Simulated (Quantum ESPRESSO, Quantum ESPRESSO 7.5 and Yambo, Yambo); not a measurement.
**AlAs (honeycomb monolayer): G0W0 with Yambo, start to end**

How does a plane-wave GW calculation on AlAs (honeycomb monolayer) run from the first input to the gap?

Main program and level: Quantum ESPRESSO 7.5 and Yambo 5.3.0; PBE and many-body steps on it, plane waves.

Most raw output is cut from this account.

### Step 1. The starting structure

The cell holds 2 atoms: 1 Al and 1 As. Its edges and angles: a = 4.059 Å, b = 4.059 Å, c = 14.000 Å, α = 90.0°, β = 90.0°, γ = 120.0°. Vacuum lies along c.

The structure was relaxed with PBE. The runs that relaxed it are not among those shown.

### Step 2. Ground state

This step: Quantum ESPRESSO 7.5; DFT, PBE, plane waves, norm-conserving pseudopotentials.

The ground-state density comes first.

Input file pw.in:

```
&control
  calculation = 'scf'
  prefix = 'x'
  outdir = 'o'
  pseudo_dir = 'pseudo'
/
&system
  ibrav = 0
  nat = 2
  ntyp = 2
  ecutwfc = 100.0
  nbnd = 18
  force_symmorphic = .true.
/
&electrons
  conv_thr = 1e-10
  electron_maxstep = 80
  mixing_beta = 0.5
/
ATOMIC_SPECIES
  Al 26.982 Al.upf
  As 74.922 As.upf
CELL_PARAMETERS angstrom
  4.0593090467 -0.0000000002 0.0000000000
  -2.0296545232 3.5154647563 0.0000000000
  0.0000000000 0.0000000000 14.0000000000
ATOMIC_POSITIONS crystal
  Al 0.3333333333 0.6666666667 0.4842778757
  As 0.6666666667 0.3333333333 0.5157221243
K_POINTS automatic
  9 9 1 0 0 0
```

Run with:

```sh
$ OMP_NUM_THREADS=1 mpirun -n 4 pw.x -nk 4 -in pw.in > pw.out
```

It took 29 s on 4 MPI ranks of Arm Neoverse V1, shared host; peak memory 0.72 GiB; 1.9 min of CPU time.

This step gave:

```yaml
total_energy: -8369.4466 eV
gap: 1.687 eV
k_of_the_valence_top: 0.3333, 0.3333, 0
k_of_the_conduction_bottom: 0, 0, 0
least_direct_gap: 2.155 eV
```

The gap is indirect, with the least direct gap 0.47 eV higher.

### Step 3. Bands along the symmetry lines

Levels along a band path, at the cheap level, show where the edges lie and whether the meshes to come will hold them.

Input file pw.in:

```
&control
  calculation = 'bands'
  prefix = 'x'
  outdir = 'o'
  pseudo_dir = 'pseudo'
/
&system
  ibrav = 0
  nat = 2
  ntyp = 2
  ecutwfc = 100.0
  nbnd = 19
  force_symmorphic = .true.
/
&electrons
  conv_thr = 1e-9
  electron_maxstep = 80
  diago_full_acc = .true.
  diago_thr_init = 5e-6
/
ATOMIC_SPECIES
  Al 26.982 Al.upf
  As 74.922 As.upf
CELL_PARAMETERS angstrom
  4.0593090467 -0.0000000002 0.0000000000
  -2.0296545232 3.5154647563 0.0000000000
  0.0000000000 0.0000000000 14.0000000000
ATOMIC_POSITIONS crystal
  Al 0.3333333333 0.6666666667 0.4842778757
  As 0.6666666667 0.3333333333 0.5157221243
K_POINTS crystal
  25
  0.00000000 0.00000000 0.00000000 1
  0.06250000 0.00000000 0.00000000 1
  0.12500000 0.00000000 0.00000000 1
  0.18750000 0.00000000 0.00000000 1
  0.25000000 0.00000000 0.00000000 1
  0.31250000 0.00000000 0.00000000 1
  0.37500000 0.00000000 0.00000000 1
  0.43750000 0.00000000 0.00000000 1
  0.50000000 0.00000000 0.00000000 1
  0.47916667 0.04166667 0.00000000 1
  0.45833333 0.08333333 0.00000000 1
  0.43750000 0.12500000 0.00000000 1
  0.41666666 0.16666666 0.00000000 1
  0.39583333 0.20833333 0.00000000 1
  0.37500000 0.25000000 0.00000000 1
  0.35416666 0.29166666 0.00000000 1
  0.33333333 0.33333333 0.00000000 1
  0.29166666 0.29166666 0.00000000 1
  0.25000000 0.25000000 0.00000000 1
  0.20833333 0.20833333 0.00000000 1
  0.16666666 0.16666666 0.00000000 1
  0.12500000 0.12500000 0.00000000 1
  0.08333333 0.08333333 0.00000000 1
  0.04166667 0.04166667 0.00000000 1
  0.00000000 0.00000000 0.00000000 1
```

Elapsed: 18 s, on 4 MPI ranks; peak memory 0.57 GiB.

Numbers from this step:

```yaml
gap: 1.687 eV
k_of_the_valence_top: 0.3333, 0.3333, 0
k_of_the_conduction_bottom: 0, 0, 0
least_direct_gap: 2.155 eV
```

The gap is 1.687 eV, as in the run before at this level.

The electronic bands at the labelled points (eV, zero at the top of the highest filled band):

| point | band 10 | band 11 | band 12 | band 13 | band 14 | band 15 | band 16 | band 17 |
| --- | --- | --- | --- | --- | --- | --- | --- | --- |
| Γ | -10.86 | -2.03 | -0.57 | -0.57 | 1.69 | 3.70 | 4.72 | 4.72 |
| halfway | -10.40 | -3.38 | -1.33 | -1.20 | 2.69 | 3.68 | 5.01 | 5.74 |
| M | -9.76 | -5.10 | -1.65 | -0.36 | 2.02 | 2.52 | 6.31 | 6.79 |
| halfway | -9.69 | -5.00 | -2.53 | -0.20 | 2.19 | 3.87 | 5.84 | 6.78 |
| K | -9.59 | -4.92 | -3.20 | 0.00 | 2.15 | 5.04 | 6.25 | 6.93 |
| halfway | -10.27 | -3.68 | -1.73 | -1.14 | 3.20 | 4.38 | 4.53 | 5.29 |
| Γ | -10.86 | -2.03 | -0.57 | -0.57 | 1.69 | 3.70 | 4.72 | 4.72 |

### Step 4. Empty states on the mesh, 6×6×1 mesh, 69 bands

The sums over transitions need many empty states on a uniform mesh; this step solves for them.

Input file pw.in:

```
&control
  calculation = 'nscf'
  prefix = 'x'
  outdir = 'o'
  pseudo_dir = 'pseudo'
/
&system
  ibrav = 0
  nat = 2
  ntyp = 2
  ecutwfc = 100.0
  nbnd = 69
  force_symmorphic = .true.
/
&electrons
  conv_thr = 1e-9
  electron_maxstep = 80
  diago_full_acc = .true.
  diago_thr_init = 5e-6
/
ATOMIC_SPECIES
  Al 26.982 Al.upf
  As 74.922 As.upf
CELL_PARAMETERS angstrom
  4.0593090467 -0.0000000002 0.0000000000
  -2.0296545232 3.5154647563 0.0000000000
  0.0000000000 0.0000000000 14.0000000000
ATOMIC_POSITIONS crystal
  Al 0.3333333333 0.6666666667 0.4842778757
  As 0.6666666667 0.3333333333 0.5157221243
K_POINTS automatic
  6 6 1 0 0 0
```

Run time: 32 s. Hardware: 4 MPI ranks; peak memory 0.96 GiB; 2.1 min of CPU time.

Numbers from this step:

```
gap                                                           : 1.687 eV
k of the valence top                                          : 0.3333, 0.3333, 0
k of the conduction bottom                                    : 0, 0, 0
least direct gap                                              : 2.155 eV
k points computed                                             : 7
lowest point of the top converged band, above the valence top : 24.76 eV
```

On this mesh the gap is 1.687 eV.

### Step 5. Conversion and set-up

This step: Yambo 5.3.0; conversion and set-up on PBE, plane waves, norm-conserving pseudopotentials.

The states are converted to the many-body program's format and the q mesh is built.

Run with:

```sh
$ (cd o/x.save; p2y > p2y.log; mv SAVE ../..); yambo > setup.log
```

### Step 6. Screening and self-energy, 6×6×1 mesh, 69 bands, screening to 74.8 eV

G0W0 replaces the xc potential by the self-energy, built once from these orbitals. Only a window of levels is corrected, while the sums run over the empty bands that the input names.

This step: G0W0 on PBE, plane waves, norm-conserving pseudopotentials.

Input file gw1.in:

```
HF_and_locXC
gw0
dyson
ppa
em1d
rim_cut
rim_w
RandQpts= 3000000
RandGvec= 100 RL
CUTGeo= "slab z"
RandGvecW= 9 RL
EXXRLvcs= 100 Ry
VXCRLvcs= 400 Ry
Chimod= "HARTREE"
% BndsRnXp
 1 | 69 |
%
NGsBlkXp= 5.5 Ry
% LongDrXp
 1 | 1 | 0 |
%
% GbndRnge
 1 | 69 |
%
DysSolver= "n"
ExtendOut
PPAPntXp= 27.21138 eV
% QPkrange
 1 | 7 | 10 | 17 |
%
```

Run with:

```sh
$ OMP_NUM_THREADS=1 mpirun -n 4 yambo -F gw1.in -J gw1 -C gw1 > gw1.log
```

Numbers from this step:

- G0W0 gap on the mesh: 3.105 eV
- starting gap on the mesh: 1.687 eV
- k of the valence top: 0.3333, 0.3333, 0
- k of the conduction bottom: 0, 0, 0
- least direct G0W0 gap on the computed points: 3.251 eV
- Z at the valence top: 0.7464
- Z at the conduction bottom: 0.7652

The gap on the mesh goes from 1.69 eV to 3.11 eV, a correction of +1.42 eV.

Limits: finite bands, cutoff and mesh; no spin-orbit coupling. v1 is the top filled band, c1 the lowest empty one. The levels before and after the correction (eV, zero at the valence-band top of each column):

|  | conduction bottom | valence top |
| --- | --- | --- |
| Kohn-Sham | 1.69 | 0.00 |
| G0W0 | 3.11 | 0.00 |

|  | level | energy (eV) |
| --- | --- | --- |
| Kohn-Sham | Γ v3 | -2.032 |
| Kohn-Sham | Γ v2-v1 | -0.574 |
| Kohn-Sham | Γ c1 | 1.687 |
| Kohn-Sham | Γ c2 | 3.699 |
| Kohn-Sham | Γ c3 | 4.723 |
| Kohn-Sham | (0.333 0.333 0) v3 | -4.922 |
| Kohn-Sham | (0.333 0.333 0) v2 | -3.197 |
| Kohn-Sham | (0.333 0.333 0) v1 | 0.000 |
| Kohn-Sham | (0.333 0.333 0) c1 | 2.155 |
| Kohn-Sham | (0.333 0.333 0) c2 | 5.041 |
| Kohn-Sham | (0.333 0.333 0) c3 | 6.252 |
| G0W0 | Γ v3 | -2.388 |
| G0W0 | Γ v2-v1 | -0.462 |
| G0W0 | Γ c1 | 3.105 |
| G0W0 | Γ c2 | 4.680 |
| G0W0 | Γ c3 | 6.272 |
| G0W0 | (0.333 0.333 0) v3 | -5.160 |
| G0W0 | (0.333 0.333 0) v2 | -3.408 |
| G0W0 | (0.333 0.333 0) v1 | 0.000 |
| G0W0 | (0.333 0.333 0) c1 | 3.251 |
| G0W0 | (0.333 0.333 0) c2 | 6.220 |
| G0W0 | (0.333 0.333 0) c3 | 7.795 |

### Step 7. Where the time went

Times are wall times on the hardware named with each run, good to a factor of about two.

| step | time | memory (GiB) |
| --- | --- | --- |
| ground state | 29 s | 0.72 |
| bands along the symmetry lines | 18 s | 0.57 |
| empty states on the mesh | 32 s | 0.96 |

### Step 8. Outcome

```json
{
  "PBE gap": "1.69 eV, indirect",
  "G0W0 gap on the mesh": "3.11 eV",
  "GW settings": "6×6×1 mesh, 69 bands, screening to 74.8 eV, Godby-Needs plasmon pole",
  "known limits": "not at the basis limit; no spin-orbit coupling"
}
```

What this shows: G0W0 moves the gap on the mesh from 1.69 eV to 3.11 eV (+1.42 eV), with Z of 0.75 and 0.77 at the edges. The dearest step here is «screening and self-energy». Bands and cutoff are finite, so the gap is not at the basis limit. The miss can reach some tenths of an eV and take either sign; the mesh is an error of its own. The many-body steps are scalar-relativistic: spin-orbit coupling is not in them.

[Paths, hosts, dates, memory and timing lines, banners, echoed tables and standing remarks are left out of the program output.]

[Logs are printed without paths, hosts, clocks, repeated set-up lines and the standing remarks that a program may print on its own settings, such as how far it seeks lower states.]

[Runs of the session that timed out or met a known fault of the program may be left out.]

[Hosts, paths, dates, database ids (printed as entryN), source tags and the programs' standing remarks are cut or masked in the printed files.]
